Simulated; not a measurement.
# Charge state +3 of Si_i (4-fold void) in SiO2 (P4_2/mnm), part 2 of 2

How does the lattice of SiO2 (P4_2/mnm) respond to Si_i (4-fold void) at charge +3, and which states lie at the filling edge? The model is a cell of 96 host atoms with 1 Si put in.

Plane-wave PAW DFT, r2SCAN; relaxation and single points of a defect supercell at fixed charge in a uniform background.

So far. Step 2 (Relaxing the atoms, r2SCAN): Among the atoms that came to bonding distance: O31–Si97 1.63 Å (from 2.51).

## (3) Levels and charges at this geometry

Level of this step: plane-wave PAW DFT, r2SCAN; single point of a charged defect supercell on the structure relaxed with r2SCAN; PAW set soft_1.

Defect states can disperse in a cell of this size, so the energy is taken again at a 2×2×2 shifted mesh, on the relaxed structure. This run also reports how far each state near the gap is spread, and the spin density at the nuclei.

The sampling is now a 2×2×2 shifted mesh.

The input, qp3_M1.point/input.yaml:

```yaml
crystal:
  checkpoint: "../qp3_M1.relax.run"
  host: checkpoint
total_charge: 3
basis:
  ecutwfc: 500
  xc_grid: 2
hamiltonian:
  xc: r2scan
  pseudopotentials: { kind: paw, paw: { folder: soft_1 } }
kpoints:
  mp_grid: { grid: [2, 2, 2], shift: [0.5, 0.5, 0.5] }
magnetization:
  spin_polarized: true
  initial_magnetization: 1
  spin_locking: { lock_magnetization: hard }
scf:
  occupations: { method: fermi_dirac, width: 0.01 }
  max_iter: 80
output:
  forces: true
  eigenvalues: true
  charged_corrections:
    epsilon: [3.41, 3.41, 3.58]
    static_epsilon: [11.6, 11.6, 9.01]
    defect_position: [0.6875, 0.4375, 0.5625]
  eigenstates: { localisation: true }
  populations: true
  efg: {}
  band_densities: [{ bands: [v1, v1] }, { bands: [c1, c1] }]
  write_density: true
  write_potential: true
  volumetric_format: npy
  elf: true
checkpoint:
  read: "../qp3_M1.relax.run"
  write: "../qp3_M1.point.run"
  compress: false
  write_wavefunctions: false
  write_every: 100000
```

Run with:

```sh
dft run input.yaml --threads 8 --pin off --max-ram 22609MiB --backend cpu --events-out ev --progress --plain --runs-dir out
```

Numbers of over 12 decimals in the logs are rounded to 6 here.

The log of the run:

```text
[...]
Warning: the atoms were moved onto the symmetric positions of the space group found under crystal.symmetry.tolerance 1.0e-5 (fractional; [...]
[...]
Warning: checkpoint.read: the run can stay near the saved state's solution: 90 site(s) moved relative to the saved geometry (max |Δs| = 6.133e-6 fractional); [...]
crystal.checkpoint: the structure is that of <dir>, a `relax` run, at its step 16: its result, under r2scan at a charge of 3 e; 97 atoms read, 0 with a starting moment; crystal.structure_sha256 for this input is
[...]
Crystal: 97 atoms, lattice volume = 747.688 Å³
Basis set: ecut = 500 eV, 18959 PW (Γ), exchange–correlation on 150×150×180 points (8 copies of the dense FFT grid, shifted against one another)
Bands: 354, of which v1, the nominal top of the filled ones, is band 257 counted from 1 (256 counted from 0)
Symmetry: 2 space group operations
[...]
k-points: 4 of 8
[...]
Starting moments: Σ|m| = 1 μB on 97 of 97 sites; this step starts from the density that it was given
[...]
SCF iter   1: F=—  HF=-57620.228521 eV  |F-HF|=—  |Δ(HF+E_count)|=         —  Δρ=2.34e-4 (↑2.26e-4 ↓2.34e-4)  dr2=9.98e-4  dr2_τ=2.08e-5  dr2_m=5.72e-6  M=1.000 μB ∫|m|=1.087 μB  β_m=1.20  ethr=1.04e-7  ⟨swp⟩=15.8  Hψ=27257  notcnv=0  defer=13
eigensolver tolerance schedule calibrated: the retry pair's looser diagonalisation under-reported the residual by θ = 0.47 (0.10/decade); [...]
[...]
SCF iter   2: F=—  HF=-57620.228374 eV  |F-HF|=—  |Δ(HF+E_count)|=   1.47e-4  Δρ=1.32e-4 (↑1.32e-4 ↓1.32e-4)  dr2=3.03e-4  dr2_τ=3.96e-6  dr2_m=3.91e-8  M=1.000 μB ∫|m|=1.087 μB  β_m=1.20  ethr=1.04e-7  ⟨swp⟩=2.0  Hψ=5205  notcnv=0  defer=7  κ⁻¹=1.0e0(r=1)
[...]
SCF iter   7: F=-57620.228950 eV  HF=-57620.228950 eV  |F-HF|=1.95e-9  |Δ(HF+E_count)|=   4.55e-8  Δρ=9.46e-7 (↑9.46e-7 ↓9.24e-7)  dr2=1.37e-8  dr2_τ=3.44e-10  dr2_m=2.11e-10  M=1.000 μB ∫|m|=1.087 μB  ethr=1.80e-11  ⟨swp⟩=8.0  Hψ=15081  notcnv=0
SCF 1 converged in 7 iterations: F = -57620.228950 eV  dr2 = 1.37e-8
[...]
this state was not tested for a lower state beside it, because the mixer in use, unlike msr1, does not test its closes by its own steps (another_mixer; see scf.mixing.algorithm and scf.lower_state_search)
SCF converged after 7 iterations
Magnetization: 1.0000 μB (257.0000 up, 256.0000 down)
Absolute magnetization: 1.0898 μB (∫|ρ↑−ρ↓|, with the PAW one-centre terms)
[...]
Per-site moments (μB) at R_I (Å): [(-1.753822633570565e-5, 0.719885), (0.000466556, 0.705443), (-5.806317201471639e-6, 0.707544), [... 94 left out ...]
Free energy (F): -57620.228950 eV
[...]
Internal energy: -57620.228950 eV  (E = F + TS)
E sigma→0 (E₀):  -57620.228950 eV
Fermi energy:    13.265611 (↑ 14.533343, ↓ 12.431242) eV
[...]
--- Forces (eV/Å), atoms counted from 1 ---
  atom   1  Si    -0.00009036     0.00240283     0.00138889
  atom   2  Si     0.00088797    -0.00408870    -0.00278910
  [... 21 atoms left out ...]
  atom  24  O     -0.02709594     0.02622312    -0.00332966
  [... 37 atoms left out ...]
  atom  62  Si     0.00424862     0.00085760     0.00375775
  [... 5 atoms left out ...]
  atom  68  O      0.02186854     0.02394137    -0.01055163
  [... 1 atom left out ...]
  atom  70  O      0.04268347    -0.01857690     0.00814761
  [... 7 atoms left out ...]
  atom  78  O     -0.02467796    -0.02561122     0.00030415
  [... 4 atoms left out ...]
  atom  83  O     -0.01654663     0.01036876    -0.00239625
  [... 1 atom left out ...]
  atom  85  Si    -0.00088797     0.00408870     0.00278910
  [... 1 atom left out ...]
  atom  87  Si    -0.00131265     0.00150898     0.00026039
  [... 1 atom left out ...]
  atom  89  O     -0.02028274    -0.02453446    -0.00450123
  [... 7 atoms left out ...]
  atom  97  Si    -0.02706769    -0.00730346     0.00408157
  max |Σ_I F_I| component: 6.94e-18 eV/Å
--- PAW observables at the nuclei: V_zz in 10²¹ V/m², potentials from the cell's mean, atoms counted from 1 ---
  [... 46 lines on atoms farther from the defect left out ...]
  atom  24  O  V_zz =   -11.605306   η = 0.1987   by run symmetry: allowed
            electrostatic potential = -626.712465 V   contact ρ = 2152.555724 e/Å³   contact ρ_s (e/Å³): all electrons -0.007210, valence -0.007819
  [... 74 lines on atoms farther from the defect left out ...]
  atom  62  Si V_zz =    -1.181230   η = 0.6722   by run symmetry: allowed
[...]
atom  68  O  V_zz =    -9.282580   η = 0.4849   by run symmetry: allowed
[...]
atom  70  O  V_zz =    +0.568219   η = 0.9967   by run symmetry: allowed
[...]
atom  78  O  V_zz =   -10.675670   η = 0.1464   by run symmetry: allowed
[...]
atom  83  O  V_zz =    -8.930547   η = 0.1418   by run symmetry: allowed
[...]
atom  85  Si V_zz =    +1.252581   η = 0.9534   by run symmetry: allowed
[...]
atom  87  Si V_zz =    +2.903300   η = 0.2640   by run symmetry: allowed
[...]
atom  89  O  V_zz =   -10.677483   η = 0.1466   by run symmetry: allowed
[...]
atom  97  Si V_zz =    -1.972303   η = 0.5661   by run symmetry: allowed
[...]
F Makov-Payne    = n/a  (the rows are of the electrons' constant alone; dft place-levels tells what screens the charge)
[...]
--- Band table (eV; the first three rows and the last of 8) ---
[...]
[... further k-points left out ...]
--- Löwdin populations: 97 sites ---
  site symbol       q [e]    m [muB]
     0     Si      2.3226    -0.0000
     1     Si      2.3186     0.0002
  [... 21 atoms left out ...]
    23      O      6.7313    -0.0004
  [... 37 atoms left out ...]
    61     Si      2.3148     0.0021
  [... 5 atoms left out ...]
    67      O      6.6993     0.0594
  [... 1 atom left out ...]
    69      O      6.6766     0.0010
  [... 7 atoms left out ...]
    77      O      6.7312     0.0003
  [... 4 atoms left out ...]
    82      O      6.6995     0.0540
  [... 1 atom left out ...]
    84     Si      2.3186     0.0002
  [... 1 atom left out ...]
    86     Si      2.3241     0.0005
  [... 1 atom left out ...]
    88      O      6.7313     0.0003
  [... 7 atoms left out ...]
    96     Si      2.4491     0.2646
  spilling = 0.012059 (of n_electrons = 513.000000)
--- Band densities, each state counted as filled ---
  window                                       electrons  max residual (eV)  cut levels
  bands: [v1, v1]                    1.000000 + 1.000000             3.7e-4           0
  bands: [c1, c1]                    1.000000 + 1.000000             2.8e-4           0
```

Wall time 2 min (8 threads of Arm Neoverse V2, shared host); peak memory 10 GiB.

Reading the cycles: dr2 is the Hartree energy of the density residual (eV), the measure of convergence; HF is the Harris–Foulkes estimate of the energy, which meets the free energy F at convergence.

Under r2SCAN at a 2×2×2 shifted mesh the largest force component on this structure is 0.04 eV/Å.

From eigenstates.tsv, first k-point; energies on the run's zero. The participation number counts the atoms that a state is spread over, of 97; bands count from 0.

| spin | band | energy (eV) | occupation | participation | largest share on | share |
| --- | --- | --- | --- | --- | --- | --- |
| down | 250 | 9.368 | 1.00 | 41.2 | O30 | 0.05 |
| down | 251 | 9.383 | 1.00 | 34.2 | O20 | 0.06 |
| down | 252 | 9.444 | 1.00 | 47.8 | O42 | 0.04 |
| down | 253 | 9.540 | 1.00 | 43.7 | O19 | 0.05 |
| down | 254 | 9.692 | 1.00 | 52.0 | O44 | 0.03 |
| down | 255 | 10.206 | 1.00 | 56.1 | O23 | 0.03 |
| down | 256 | 14.660 | 0.00 | 6.3 | Si52 | 0.26 |
| down | 257 | 17.227 | 0.00 | 76.4 | Si3 | 0.03 |
| down | 258 | 18.193 | 0.00 | 58.7 | Si3 | 0.04 |
| down | 259 | 18.417 | 0.00 | 54.1 | Si27 | 0.04 |
| down | 260 | 18.537 | 0.00 | 59.4 | Si37 | 0.04 |
| up | 251 | 9.379 | 1.00 | 34.8 | O20 | 0.06 |
| up | 252 | 9.439 | 1.00 | 47.6 | O42 | 0.04 |
| up | 253 | 9.534 | 1.00 | 43.3 | O19 | 0.05 |
| up | 254 | 9.689 | 1.00 | 51.6 | O44 | 0.03 |
| up | 255 | 10.202 | 1.00 | 55.9 | O23 | 0.03 |
| up | 256 | 11.837 | 1.00 | 7.1 | Si52 | 0.23 |
| up | 257 | 17.192 | 0.00 | 76.5 | Si3 | 0.03 |
| up | 258 | 18.183 | 0.00 | 58.0 | Si3 | 0.04 |
| up | 259 | 18.395 | 0.00 | 50.7 | Si3 | 0.04 |
| up | 260 | 18.497 | 0.00 | 57.7 | Si25 | 0.04 |
| up | 261 | 18.553 | 0.00 | 54.3 | Si52 | 0.04 |

Under r2SCAN at the first k-point of a 2×2×2 shifted mesh, the highest filled state is spin up, spread over 7 of 97 atoms, and the lowest empty one, 2.82 eV above it, is spin down, spread over 6 of 97 atoms.

Löwdin populations of the atoms near the centre, and their excess over far atoms of the same element, which can also hold differences between inequivalent host sites (the log counts sites from 0):

| atom | distance from the centre (Å) | electrons | excess |
| --- | --- | --- | --- |
| Si97 | 1.17 | 2.449 | 0.131 |
| O70 | 1.47 | 6.677 | -0.044 |
| O83 | 1.63 | 6.700 | -0.021 |
| O89 | 1.70 | 6.731 | 0.010 |
| O68 | 1.70 | 6.699 | -0.022 |
| Si85 | 2.29 | 2.319 | 0.000 |
| Si87 | 2.30 | 2.324 | 0.006 |
| Si62 | 2.35 | 2.315 | -0.004 |

The largest moments in the atoms' spheres: O29 0.05, O68 0.05, O31 0.05, O54 0.05, Si52 0.05, Si97 0.05 μB.

Isotropic hyperfine couplings from the contact spin densities (Fermi contact term with core polarisation, no dipolar part), the largest:

| atom | isotope | distance from the centre (Å) | contact spin density (e/Å³) | A (MHz) |
| --- | --- | --- | --- | --- |
| Si52 | 29Si | 3.29 | 2.54 | -334.4 |
| Si97 | 29Si | 1.17 | 2.54 | -334.4 |
| O9 | 17O | 3.77 | 0.749 | -67.3 |
| O83 | 17O | 1.63 | 0.749 | -67.3 |
| O29 | 17O | 3.75 | 0.542 | -48.6 |
| O68 | 17O | 1.70 | 0.542 | -48.6 |
| O31 | 17O | 2.60 | 0.539 | -48.4 |
| O54 | 17O | 3.18 | 0.539 | -48.4 |
| Si28 | 29Si | 4.74 | 0.0447 | -5.9 |
| O11 | 17O | 5.84 | 0.0609 | -5.5 |

Spin density in the bc plane at fractional x = 0.687, through the centre, with atoms of Si and O within 0.45 Å of it.

Ten even steps from '_' (-0.002 e/Å³) to '@' (0.054 e/Å³), each cell a mean:
```
________________________________________________________
________________________________________________________
________________________________________________________
________________________________________________________
________________________________________________________
________....____________________________________________
________::==::..________________________________________
________..##@@::________________________________________
____________==::________________________________________
______________....______________________________________
________________________________________________________
________________________________________________________
______..::--..::__________..____________________________
________::####--::________++==....______________________
__..______::--....________--@@@@%%::..__________________
____________..______________::::::--..__________________
________________________________________________________
________________________________________________________
________________________________________________________
________________________________________________________
________________________________________________________
________________________________________________________
________________________________________________________
________________________________________________________
```
Columns run along b (9.9 Å), rows up along c (11.8 Å). Atoms in or near the plane, at fractional coordinates: Si at (0.25, 0.25), O at (0.24, 0.41), O at (0.03, 0.38), O at (0.24, 0.62), O at (0.02, 0.88), Si at (0.76, 0.25), O at (0.54, 0.38), O at (0.53, 0.88).

Electrostatic potential energy in the bc plane at fractional x = 0.687, through the centre, with atoms of Si and O within 0.45 Å of it. With pseudopotentials it is smooth inside the atoms' cores, unlike the true potential.

Ten even steps from '0' (-25 eV) to '9' (16 eV), each cell a mean:
```
7999852489998789998525899986
0378873149997114899731599961
0027666558999500277776699995
7436301479999963365235899999
9998510037999999886100379999
9999852015899999998510058999
9899876556889999999864357889
7767622588887887778657778876
7522430058888776434412799997
8620034358888887400343599999
9863126788777888741157899999
9998656888877789886567899999
8999711589987668998524899987
1489840059998202699721499971
0027775359999600068775589994
5225533679999973146435799999
9987400047999999886200279999
9999720004899999998510037999
9999874213788999999863236888
7767865666787677678656777876
6521452268999775224422699997
8620035459999986200354599999
9863115789999998731157899999
9998656789999999986567899999
```
Columns run along b (9.9 Å; values clipped at the 3rd and 97th percentile), rows up along c (11.8 Å). Atoms in or near the plane, at fractional coordinates: Si at (0.25, 0.25), O at (0.24, 0.41), O at (0.03, 0.38), O at (0.24, 0.62), O at (0.02, 0.88), Si at (0.76, 0.25), O at (0.54, 0.38), O at (0.53, 0.88).

ELF in the bc plane at fractional x = 0.687, through the centre, with atoms of Si and O within 0.45 Å of it. It is the smooth field of the valence electrons, not physical close to the nuclei.

Ten even steps from '_' (0.02) to '@' (0.84), each cell a mean:
```
%%++....++@@@@@@**..__--##%%%%==....**@@@@@@**..__--##@@
%%@@**::::##%%@@@@**..::##@@%%@@**..::##%%@@@@**..::%%@@
####%%##::--**%%@@@@==__==@@####%%**::--**%%@@%%--__==%%
%%@@@@%%==..::==****--____==%%@@@@%%==..::==++++::____==
..==++==::..::::::..________::==**++--..::::....________
________..::::::::......____________......::..::----::__
::____--**%%##==..::==**++::______..--++==--..::++####++
%%==..==%%@@@@%%++..--**%%%%++::..==##%%%%%%==..--**%%%%
%%%%==::%%@@%%@@@@++..--**%%%%##----%%@@@@@@@@++..::++##
==++==..::##@@@@@@%%--..::==++++==..--##@@@@@@%%--__..::
____..::==----==++++--............::==----++****::______
______==@@@@##--__......----..____::%%@@##--....____....
##--__--%%@@@@@@++____::**%%%%++....**@@@@@@**..__::**%%
@@@@++..==@@%%@@@@++__..##@@%%%%##::::##%%@@@@**..::##@@
####%%**::++%%@@@@%%--__==@@%%**%%%%::::**%%@@%%--__++@@
@@%%%%%%==..--****++::____==%%@@@@@@**::::++****--__..++
::++****==....::::..________..==****==::..::::..________
____..........::..::----::__________......::....----::__
::____..--====--..::++####++::____..--++++--..::++####++
%%++..--##%%%%%%++..--**%%%%%%==..--##%%%%%%++..--**%%%%
%%%%++::##@@@@@@@@++..::++##%%%%==::##@@@@@@@@++..::++##
==**==..::##@@@@@@%%--____::==++==..::##@@@@@@%%--____::
__....::==----==**++::________....::==----==**++::______
..____::##@@##--....____::::______--%%@@##--....__..::--
```
Columns run along b (9.9 Å), rows up along c (11.8 Å). Atoms in or near the plane, at fractional coordinates: Si at (0.25, 0.25), O at (0.24, 0.41), O at (0.03, 0.38), O at (0.24, 0.62), O at (0.02, 0.88), Si at (0.76, 0.25), O at (0.54, 0.38), O at (0.53, 0.88).

## (4) Results

```
charge                                                                 : +3
total moment                                                           : 1.00 μB, locked in the input
energy gained in the first finished relaxation of this state as set up : 13.15 eV, from the start as set up
largest displacement from the places given at the start                : 1.17 Å
neighbours of Si97                                                     : O 1.62, O 1.63, O 1.63, O 1.80, Si 2.34, Si 2.61, Si 2.61, O 2.65 Å
highest filled state at the first k-point                              : spin up, spread over 7 of 97 atoms
lowest empty state at the first k-point                                : 2.82 eV above it, spin down, spread over 6 of 97 atoms
largest contact hyperfine coupling                                     : -334 MHz (29Si, Si52)
```

In words: At charge +3 the cell relaxes by 13.15 eV from its start (a figure that depends in part on that start) in its first finished relaxation; after the last one (r2SCAN) atoms stand up to 1.17 Å from the places given at the start; at the first k-point the highest filled state is spread over 7 of 97 atoms and the lowest empty one lies 2.82 eV above it. The energy fell by 13.148 eV from the randomly displaced start; against the sites as typed, Si97 ends farthest off, by 1.17 Å, once the mean shift is taken out. Si97 ends 1.17 Å from where it was put, so the defect's name tells the start alone. What this leaves open: r2SCAN makes the gap too small and tends to spread out bound carriers.

[Logs are printed without paths, hosts, clocks, repeated set-up lines and the standing remarks that a program may print on its own settings, such as how far it seeks lower states.]

[Hosts, paths, dates, database ids (printed as entryN), source tags and the programs' standing remarks are cut or masked in the printed files.]

[A defect's name tells the site on which it was built; relaxed atoms can leave that site.]

[For some hosts the program warned that the k-mesh of the response run may be too coarse for force constants and the static dielectric constant; such warnings are not shown here.]
